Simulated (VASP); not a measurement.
# Second-order lowering of the [001] conduction valley in (110)-strained GaAs

Zinc-blende GaAs has its lowest conduction minimum at Γ, but a strong field can also carry electrons into the valleys near X on the cube axes. Strain decides which of these valleys lies lowest. A layer strained in the (110) plane carries a shear ε_xy that drops out of the usual linear theory. We ask how far this shear lowers the valley along [001], and what splitting remains at 1.5 % in-plane tension.

## Strain in cube axes

Let the layer have the strain ε∥ in its plane and ε⊥ along its normal [110], with δ = ε⊥ − ε∥. Rotation to the cube axes gives the tensor components

ε_zz = ε∥

ε_xx = ε_yy = (ε⊥ + ε∥)/2

ε_xy = δ/2

To first order a cube-axis valley shifts by Ξ_u times the strain along its own axis, plus a volume term common to all valleys. The splitting S = E(z) − E(x) is then

S⁽¹⁾ = Ξ_u(ε_zz − ε_xx) = −½Ξ_u δ

The shear is absent for a reason of symmetry. A fourfold rotoinversion about z reverses ε_xy and takes k to −k on the z axis. Time reversal makes the energies at k and −k equal, so the z valley can depend only on even powers of ε_xy.

## The second-order term

Near X on the z axis the two lowest conduction bands are separated by an energy G. The shear couples them with a matrix element M = Dε_xy, where D is a deformation potential. Keeping only these two bands, the lower level at fixed k moves by

ΔE = G/2 − ½√(G² + 4M²) ≈ −M²/G + M⁴/G³

The first term is the second-order drop:

ΔE ≈ −Kε_xy², K = D²/G

In zinc blende G does not vanish at X, because the two atoms differ. The next term reduces the drop by a fraction equal to the drop divided by G, so the quadratic law requires a drop small beside G.

On the x axis both bands are even under a half-turn about x, whereas ε_xy is odd. Apart from spin-orbit effects, the shear therefore does not couple them. We neglect its coupling to more distant bands and obtain

S = −½Ξ_u δ − K(δ/2)²

## Fixing the two constants

| quantity | symbol | value | unit | origin |
| --- | --- | --- | --- | --- |
| strain along the normal [110] of the case to be predicted | ε_⊥^* | −0.7810 | % | computed [1] |
| imposed in-plane strain of the case to be predicted | ε_∥^* | 1.5 | % | imposed in the run |

[1] Computed: VASP 6.6.1, plane waves and PAW, LDA, atoms relaxed at each strain.

All band energies below are computed with the TB-mBJ potential and spin-orbit coupling. This potential gives no forces, so the cells were relaxed with LDA. Each valley energy is the minimum of a parabola through the three lowest of six points on the outer part of the line to X, or the value at X itself.

Layers strained in the (001) plane have no shear in cube axes, and for them S = Ξ_u δ.

Rows under biaxial strain in the (001) plane: strain along and across [001], δ their difference, valley energies above the valence top, S = E(z) − E(x) (computed: VASP 6.6.1, plane waves and PAW, TB-mBJ potential with spin-orbit coupling, on cells and atoms relaxed with LDA; strains from the relaxation):

| ε along (%) | ε across (%) | δ (%) | E(z) (eV) | E(x) (eV) | S (eV) |
| --- | --- | --- | --- | --- | --- |
| 0.905 | −1.000 | 1.905 | 1.9622 | 1.8071 | 0.1551 |
| −0.924 | 1.000 | −1.924 | 1.7869 | 1.9454 | −0.1585 |

The slope between the two rows, with the strains written as plain numbers, is

Ξ_u = [0.1551 − (−0.1585)] eV / [0.01905 − (−0.01924)] = 8.190 eV

The (110) rows now show what the linear term leaves over.

Rows under biaxial strain in the (110) plane: strain along and across [110], δ their difference, valley energies above the valence top, S = E(z) − E(x) (computed: VASP 6.6.1, plane waves and PAW, TB-mBJ potential with spin-orbit coupling, on cells and atoms relaxed with LDA; strains from the relaxation):

| ε along (%) | ε across (%) | δ (%) | E(z) (eV) | E(x) (eV) | S (eV) |
| --- | --- | --- | --- | --- | --- |
| 0.584 | −1.000 | 1.584 | 1.7806 | 1.8723 | −0.0917 |
| −0.536 | 1.000 | −1.536 | 1.9125 | 1.8754 | 0.0371 |

For the row compressed in its plane:

S⁽¹⁾₋ = −½ × 8.190 eV × 0.01584 = −0.06486 eV

K₋ = [−0.06486 − (−0.0917)] eV / (0.01584/2)² = 428 eV

For the stretched row:

S⁽¹⁾₊ = −½ × 8.190 eV × (−0.01536) = 0.06290 eV

K₊ = (0.06290 − 0.0371) eV / (−0.01536/2)² = 437 eV

An error in Ξ_u would push these two values in opposite directions. Their closeness therefore supports carrying Ξ_u over from the (001) layers, and their mean is almost free of such an error. Dropping the final half,

K = (428 + 437) eV / 2 ≈ 432 eV

## The layer at 1.5 % tension

The relaxed normal strain gives

δ* = −0.7810 % − 1.500 % = −2.281 %

The two contributions and their difference are

S⁽¹⁾* = −½ × 8.190 eV × (−0.02281) = 0.09341 eV

Kε_xy² = 432 eV × (−0.02281/2)² = 0.05619 eV

S* = 0.09341 eV − 0.05619 eV = 0.0372 eV

The shear thus lowers the [001] valley by about 0.056 eV. That valley still lies above the other two, by 0.0372 eV. Under in-plane compression the linear term changes sign and the quadratic one does not, so the two then add.

## A second use of K

In a (111) layer the three shears are equal, ε_xy = δ/3, and all cube-axis valleys drop together. No splitting reveals the drop, so we follow the valley above the mean of the three valence levels, called f. The energy E is counted from the highest of these levels, and v₂ and v₃ are the depths of the other two below it. Averaging f over the two signs of strain removes its linear change.

Biaxial (111) rows, where all cube-axis valleys stay equal: f is the valley above the mean of the three valence levels, E + (v₂ + v₃)/3 (computed: VASP 6.6.1, plane waves and PAW, TB-mBJ potential with spin-orbit coupling, on cells and atoms relaxed with LDA):

| ε∥ (%) | δ (%) | E (eV) | v₂ (eV) | v₃ (eV) | f (eV) |
| --- | --- | --- | --- | --- | --- |
| −1.0 | 1.472 | 1.8355 | 0.0766 | 0.3790 | 1.9874 |
| 0.0 | 0.000 | 1.9193 | 0.0000 | 0.3184 | 2.0254 |
| 1.0 | −1.466 | 1.8898 | 0.0848 | 0.3703 | 2.0415 |

The expected mean drop is

−432 eV × [(0.01472/3)² + (−0.01466/3)²]/2 = −0.010 eV

| step | symbol | value | unit |
| --- | --- | --- | --- |
| shear deformation potential from the two [001] rows | Ξ_u | 8.190 | eV |
| first-order splitting of the compressed (110) row | S^(1)_- | −0.06486 | eV |
| second-order coefficient from the compressed row | K_- | 428 | eV |
| first-order splitting of the stretched (110) row | S^(1)_+ | 0.06290 | eV |
| second-order coefficient from the stretched row | K_+ | 437 | eV |
| mean coefficient | K | 432 | eV |
| shear measure of the withheld row | δ^* | −2.281 | % |
| first-order splitting | S^(1)* | 0.09341 | eV |
| second-order drop | Kε_xy^2 | 0.05619 | eV |
| predicted splitting | S^* | 0.0372 | eV |
| drop expected in (111) layers from K, mean of the two rows | -Koverlineε_xy^2 | −0.010 | eV |

## Comparison with the full calculation

| quantity | estimate | reference | unit | estimate less reference |
| --- | --- | --- | --- | --- |
| splitting E(z) − E(x), with the second-order term | 0.0372 | 0.0381 (a) | eV | −9.0×10⁻⁴ (−2.4 %) |
| the same, first order alone | 0.09341 | 0.0381 (a) | eV | +0.0553 (+145 %) |
| even part of f at ±1 %, (f₊ + f₋)/2 − f₀ | −0.010 | −0.011 (b) | eV | +0.0010 |

(a) Full calculation of the withheld row: VASP 6.6.1, plane waves and PAW, TB-mBJ potential with spin-orbit coupling, on cells and atoms relaxed with LDA.

(b) Full calculation: VASP 6.6.1, plane waves and PAW, TB-mBJ potential with spin-orbit coupling, on cells and atoms relaxed with LDA.

The reference for the splitting is a full band calculation of the 1.5 % layer, at the same level as the rows that fixed Ξ_u and K. It tests the strain law, not the accuracy of TB-mBJ for a real sample. The estimate is 0.9 meV too low, which is within the doubt of the valley fit, so the two agree. The linear term alone gives more than twice the reference.

The stretched input row already has a splitting of 0.0371 eV, so the size of the answer is no surprise by itself. What is tested is the quadratic growth of the drop: had it grown only in proportion to strain, the splitting would have risen by about half.

The (111) estimate has the right sign and lies within about 1 meV of its reference, the full calculation of those layers. It is a looser test of K, because the even part of f also contains the curvature of the volume shift and second-order shifts of the valence mean.

## What limits the accuracy

The limiting input is the small remainder in the (110) rows, about 0.03 eV, from which K is obtained. The predicted drop is proportional to K and to ε_xy². Since ε_xy² is about twice as large in the predicted layer as in the fitted rows, an error of 1 meV common to both remainders becomes about 2 meV in the splitting.

The normal strain matters much less here. Setting the derivative of S with respect to δ to zero gives

δ = −Ξ_u/K ≈ −1.9 %

The splitting under tension is greatest there, and the predicted layer lies just beyond this flat maximum. Further tension reduces the splitting for as long as the quadratic law holds.

Wall times in the study that this comes from, which may hold more runs than are used here (VASP, GaAs, 2 atoms, cutoff 450 eV), on shared hosts:

| run | level | k-mesh | hardware | runs | wall time |
| --- | --- | --- | --- | --- | --- |
| cell relaxation | LDA | 9×9×9 | 8 MPI ranks of Intel Xeon 6975P-C (Granite Rapids) | 4 | 2.4 to 4.2 s each |
| relaxation of atoms | LDA | 9×9×9 | 2 MPI ranks of Intel Xeon 6975P-C (Granite Rapids) | 33 | 4.6 to 35 s each |
| SCF and bands | TB-mBJ, spin-orbit | 7×7×7 | 2 MPI ranks of Intel Xeon 6975P-C (Granite Rapids) | 18 | 88 s to 6.1 min each |
| SCF and bands | r2SCAN, spin-orbit | 7×7×7 | 2 MPI ranks of Intel Xeon 6975P-C (Granite Rapids) | 18 | 2.5 to 9.8 min each |
| cell relaxation | LDA | 9×9×9 | 8 MPI ranks of AMD EPYC 7R43 (Zen 3) | 2 | 5.2 to 9.2 s each |
| relaxation of atoms | LDA | 9×9×9 | 2 MPI ranks of AMD EPYC 7R43 (Zen 3) | 21 | 15 to 41 s each |
| SCF and bands | TB-mBJ, spin-orbit | 7×7×7 | 2 MPI ranks of AMD EPYC 7R43 (Zen 3) | 9 | 5.7 to 8.5 min each |
| SCF and bands | r2SCAN, spin-orbit | 7×7×7 | 2 MPI ranks of AMD EPYC 7R43 (Zen 3) | 9 | 7 to 14 min each |
